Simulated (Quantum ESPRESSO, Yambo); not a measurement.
HgIBr (1T monolayer (Janus)), treated twice.

The cell holds 3 atoms: 1 Hg, 1 Br and 1 I. Cell: a = 4.264 Å, b = 4.264 Å, c = 15.000 Å, α = 90.0°, β = 90.0°, γ = 120.0°. Vacuum lies along c.

```xyz
3
Lattice="4.2644 0.0000 0.0000 -2.1322 3.6931 0.0000 0.0000 0.0000 15.0000" Properties=species:S:1:pos:R:3
Hg    0.0000    0.0000    7.5737
Br    0.0000    2.4621    9.1169
I     2.1322    1.2310    5.8094
```

The structure was relaxed with PBE. The runs that relaxed it are not among those shown. Spin-orbit coupling is left out unless a run names it.

The first (Yambo, G0W0 on PBE, norm-conserving files, 6×6×1 mesh, 177 bands, screening to 108.8 eV, Godby-Needs plasmon pole) moved the gap on the mesh from 1.64 eV to 3.04 eV.

**Question.** What gap does the second give (Yambo, one-shot Hartree-Fock on PBE, norm-conserving files, 6×6×1 mesh, 177 bands, static)?

7.11 eV, that is +4.06 eV from the first. Without screening, exchange opens the gap far too much.

The many-body steps are scalar-relativistic: spin-orbit coupling is not in them.

Measured cost of this study's runs, whether or not they are used above (HgIBr, 3 atoms, cutoff 76 Ry), all on 4 MPI ranks of Arm Neoverse V1, shared host:

| program | run | level | k-mesh | bands | wall time |
| --- | --- | --- | --- | --- | --- |
| Quantum ESPRESSO's pw.x | SCF | PBE | 9×9×1 | – | 47 s |
| Quantum ESPRESSO's pw.x | states at fixed density | PBE | 6×6×1 | 345 | 4 min |

Each time is that of one step. Some steps read the files of earlier runs, which need not all be listed here.

[Paths, hosts, dates, memory and timing lines, banners, echoed tables and standing remarks are left out of the program output.]

[Logs are printed without paths, hosts, clocks, repeated set-up lines and the standing remarks that a program may print on its own settings, such as how far it seeks lower states.]

[Runs of the session that timed out or met a known fault of the program may be left out.]

[Hosts, paths, dates, database ids (printed as entryN), source tags and the programs' standing remarks are cut or masked in the printed files.]

[This study's Quantum ESPRESSO runs used version 7.5.]
